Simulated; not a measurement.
# One crystal, many levels of theory: HfSeS (2H monolayer (Janus)), part 2 of 2

Aim: the gap of HfSeS (2H monolayer (Janus)) at several levels of theory on one structure, with the time that each takes.

Density functionals, hybrids and G0W0, plane waves, PAW. Known limits of the many-body steps: finite bands, screening cutoff and k mesh; no spin-orbit coupling in G0W0; screening cutoff under 40 eV in some runs; crude mesh.

So far. Step 5 (PBE0 on the 6×6×1 mesh): Over mesh and listed points the gap is 2.391 eV, from k = Γ to k = (0.500, 0.000, 0.000). The least direct gap found is 2.814 eV, at k = (0.500, 0.000, 0.000). PBE0 against HSE06: 2.391 − 1.703 = +0.688 eV, with the same mesh, files and cutoff, and both edges at the same k points. The program's warnings for this run: xc potential rough in thin density.

In doubt: masses and optical values from hybrid runs of this build are listed as unsure (step 7), which bears on the screening that GW takes from such a start.

## (7) G0W0@HSE06, 6×6×1 mesh, 207 empty bands, screening to 42 eV

This step: G0W0 on HSE06, plane waves, PAW.

The input, input.yaml:

```yaml
crystal:
  lattice:
    - [3.6118095784, 0.0, 0.0]
    - [-1.8059047892, 3.1279188485, 0.0]
    - [0.0, 0.0, 29.7]
  atoms:
    - { symbol: Hf, position: [0.3333333333, 0.6666666667, 0.5039189621] }
    - { symbol: S, position: [0.6666666667, 0.3333333333, 0.5545646135] }
    - { symbol: Se, position: [0.6666666667, 0.3333333333, 0.4454353865] }
  periodic: [true, true, false]
kpoints:
  mp_grid: { grid: [6, 6, 1] }
hamiltonian:
  xc: hse06
scf:
  occupations: { method: fixed }
gw:
  n_empty_bands: 207
  ecut_chi: 42.0
  qp_bands: [v2, c2]
  qp_kpoints: band_edges
  screening: { model: contour_deformation }
```

Launch:

```console
$ dft run input.yaml --threads 8 --pin off --max-ram 13824MiB --backend cpu --events-out ev --progress --plain --runs-dir out
```

Numbers of over 12 decimals in the logs are rounded to 6 here.

Log:

```text
[...]
Crystal: 3 atoms, lattice volume = 335.534 Å³
Basis set: ecut = 420 eV, 6435 PW (Γ)
Bands: 29, of which v1, the nominal top of the filled ones, is band 24 counted from 1 (23 counted from 0)
Symmetry: 6 space group operations
[...]
k-points: 7 of 36 (time reversal used)
[...]
SCF iter   1: F=—  HF=-22096.283405 eV  |F-HF|=—  |Δ(HF+E_count)|=         —  Δρ=1.88e-3  dr2=3.68e-2  ethr=1.77e-3  ⟨swp⟩=6.9  Hψ=884  notcnv=0
[...]
1    25     -4.2984    -9.6700    -3.8305   -14.1697  0.7632    -3.6116    -3.6292  root
     1    26     -2.3776   -10.3193    -3.4949   -14.6202  0.7889    -1.5456    -1.5717  root
[...]
6    23     -9.0237   -17.4571     2.4121   -14.9638  0.7302    -9.1053    -9.1050  root
     6    24     -7.7808   -18.0976     2.1359   -15.9098  0.7553    -7.8328    -7.8327  root
     6    25     -4.5096    -9.7300    -3.8440   -14.2341  0.7644    -3.8331    -3.8495  root
     6    26     -2.8421    -9.5760    -4.5253   -14.7705  0.7313    -2.2231    -2.1728  root
[key lines of the parts left out:]
Free energy (F): -22098.881534 eV
Fermi energy:    -7.191487 eV
```

Wall time 2.6 min (8 threads of Arm Neoverse V1, shared host); peak memory 5 GiB.

Numbers from this step:

| Item | Value |
| --- | --- |
| bands summed | 231 |
| plane waves in the screening matrix | 181 |
| G0W0 gap over the corrected points | 2.291 eV |
| k of the valence top | 0, 0, 0 |
| k of the conduction bottom | 0, -0.5, 0 |
| starting gap on the mesh | 1.703 eV |
| Z at the valence top | 0.7720 |
| Z at the conduction bottom | 0.7806 |
| least direct G0W0 gap over the corrected points | 2.759 eV |

Over all 7 irreducible mesh points the G0W0 gap is 2.291 eV, from k = Γ to k = (0.000, -0.500, 0.000). The HSE06 gap of this run on the mesh is 1.703 eV. The two states that bound the G0W0 gap lie that far apart at the start, so the correction of the gap is 2.291 − 1.703 = +0.588 eV. G0W0@HSE06 against G0W0@PBE with 231 bands (a further run, in the table below): 2.291 − 1.802 = +0.489 eV, with the same mesh, files and cutoffs, and both edges at the same k points.

## (8) Gap and time by level

Each gap is the least one over the points named; times are wall times on shared hosts, not benchmarks. A G0W0 time includes the run's own self-consistent start. Runs with listed points see these and the mesh alone, so an edge that moves elsewhere is missed. Rows marked * are further runs, not shown as steps, whose inputs differ from the G0W0 step on the same start in the columns given; solver thresholds can differ too. Symmetry makes (0.500, 0.000, 0.000) and (0.000, -0.500, 0.000) one point.

```
     level   mesh       files, cutoff  bands summed, screening                          points  gap (eV)            valence top       conduction bottom  least direct gap (eV)     time
       PBE  6×6×1  soft_2 PAW, 420 eV                        -                   mesh and path     0.981  (0.100, 0.100, 0.000)   (0.400, 0.000, 0.000)                  1.292    2.9 s
   PBE+SOC  9×9×1  soft_2 PAW, 420 eV                        -                   mesh and path     0.909                      Γ   (0.400, 0.000, 0.000)                  1.203     23 s
     HSE06  6×6×1  soft_2 PAW, 420 eV                        -          mesh and listed points     1.703                      Γ   (0.500, 0.000, 0.000)                  2.120     57 s
      PBE0  6×6×1  soft_2 PAW, 420 eV                        -          mesh and listed points     2.391                      Γ   (0.500, 0.000, 0.000)                  2.814     56 s
 G0W0@PBE*  6×6×1  soft_2 PAW, 420 eV                97, 21 eV   all 7 irreducible mesh points     1.782                      Γ  (0.000, -0.500, 0.000)                  2.251     13 s
 G0W0@PBE*  6×6×1  soft_2 PAW, 420 eV               231, 42 eV   all 7 irreducible mesh points     1.802                      Γ  (0.000, -0.500, 0.000)                  2.242     39 s
  G0W0@PBE  6×6×1  soft_2 PAW, 420 eV               470, 70 eV   all 7 irreducible mesh points     1.895                      Γ  (0.000, -0.500, 0.000)                  2.318  2.7 min
 G0W0@PBE*  6×6×1  soft_2 PAW, 420 eV              843, 105 eV   all 7 irreducible mesh points     1.971                      Γ  (0.000, -0.500, 0.000)                  2.384   13 min
 G0W0@PBE*  9×9×1  soft_2 PAW, 420 eV               231, 42 eV  all 12 irreducible mesh points     1.854                      Γ   (0.000, 0.444, 0.000)                  2.297  2.3 min
 G0W0@PBE*  3×3×1  soft_2 PAW, 420 eV               231, 42 eV   all 3 irreducible mesh points     1.698                      Γ   (0.000, 0.333, 0.000)                  2.091     11 s
G0W0@HSE06  6×6×1  soft_2 PAW, 420 eV               231, 42 eV   all 7 irreducible mesh points     2.291                      Γ  (0.000, -0.500, 0.000)                  2.759  2.6 min
```

## (9) Summary of results

- PBE, over mesh and path: 0.981 eV
- PBE+SOC, over mesh and path: 0.909 eV
- HSE06, over mesh and listed points: 1.703 eV
- PBE0, over mesh and listed points: 2.391 eV
- G0W0@PBE (470 bands, 6×6×1), over all 7 irreducible mesh points: 1.895 eV
- G0W0@HSE06, over all 7 irreducible mesh points: 2.291 eV
- known limits: finite bands, screening cutoff and k mesh; no spin-orbit coupling in G0W0; screening cutoff under 40 eV in some runs; crude mesh

The rows run from 0.909 eV (PBE+SOC) to 2.391 eV (PBE0). They differ in mesh, bands and screening cutoff of G0W0 and the points over which the gap was sought as well as in level, so only pairs that share these are like for like. PBE0 against HSE06: 2.391 − 1.703 = +0.688 eV, with the same mesh, files and cutoff, and both edges at the same k points. G0W0@HSE06 against G0W0@PBE with 231 bands: 2.291 − 1.802 = +0.489 eV, with the same mesh, files and cutoffs, and both edges at the same k points. G0W0@PBE (470 bands, 6×6×1) moves the gap of its own start on the mesh by 1.895 − 1.015 = +0.880 eV, between the same two levels. Over mesh and path, PBE puts the valence top at k = (0.100, 0.100, 0.000) and conduction bottom at k = (0.400, 0.000, 0.000), where no G0W0 correction was computed. The G0W0 gap over the whole zone is therefore not known from this run; at its settings it can only be equal to or under the 1.895 eV found, and no correction is carried over from another point. For the start itself the gap is 0.981 eV over mesh and path and 1.015 eV on the mesh of the G0W0 run. G0W0@HSE06 moves the gap of its own start on the mesh by 2.291 − 1.703 = +0.588 eV, between the same two levels. Both edges that HSE06 shows over mesh and listed points lie at k points where levels were corrected. Levels at other points were not corrected, so a lower G0W0 gap elsewhere in the zone is not ruled out. What spin-orbit coupling does to the G0W0 levels was not computed, so no sum with the G0W0 gap is formed. For G0W0@PBE: from 97 bands and 21 eV to 843 bands and 105 eV the gap moves by 1.971 − 1.782 = +0.189 eV (rung by rung 1.782, 1.802, 1.895, 1.971 eV); bands and screening cutoff rise together, so their parts are not told apart. A line in one over the bands through the two highest rungs gives 1.971 + (1.971 − 1.895) × 470 / (843 − 470) = 2.067 eV, and through the pair below 1.895 + (1.895 − 1.802) × 231 / (470 − 231) = 1.985 eV. The two differ by 0.082 eV, not under the 0.030 eV asked, so the law does not hold well over these rungs and the limit is not known. The other G0W0 rows are shown at one basis each (231 bands), so their distance from the limit is not known here. With the 9×9×1 mesh in place of the 6×6×1 mesh and all else as in the G0W0@PBE row with 231 bands, the gap differs by 1.854 − 1.802 = +0.052 eV, and that of the start by 0.986 − 1.015 = −0.029 eV; an edge lies at another k point, so this need not be the shift of one pair of states. With the 3×3×1 mesh in place of the 6×6×1 mesh and all else as in the G0W0@PBE row with 231 bands, the gap differs by 1.698 − 1.802 = −0.104 eV, and that of the start by 1.096 − 1.015 = +0.081 eV; an edge lies at another k point, so this need not be the shift of one pair of states. The G0W0 runs are scalar-relativistic. G0W0 is shown with one set of atomic data (soft_2 PAW), so the error from the files is not known here. A screening cutoff under 40 eV is crude: G0W0@PBE with 97 bands at 21 eV. The 3×3×1 mesh is crude for this cell: the images of its supercell lie only 11 Å apart.

[Paths, hosts, dates, memory and timing lines, banners, echoed tables and standing remarks are left out of the program output.]

[Logs are printed without paths, hosts, clocks, repeated set-up lines and the standing remarks that a program may print on its own settings, such as how far it seeks lower states.]

[Runs of the session that timed out or met a known fault of the program may be left out.]

[Cells called generated may have been cut or substituted from an entry of the Crystallography Open Database or the Materials Project.]

[Hosts, paths, dates, database ids (printed as entryN), source tags and the programs' standing remarks are cut or masked in the printed files.]
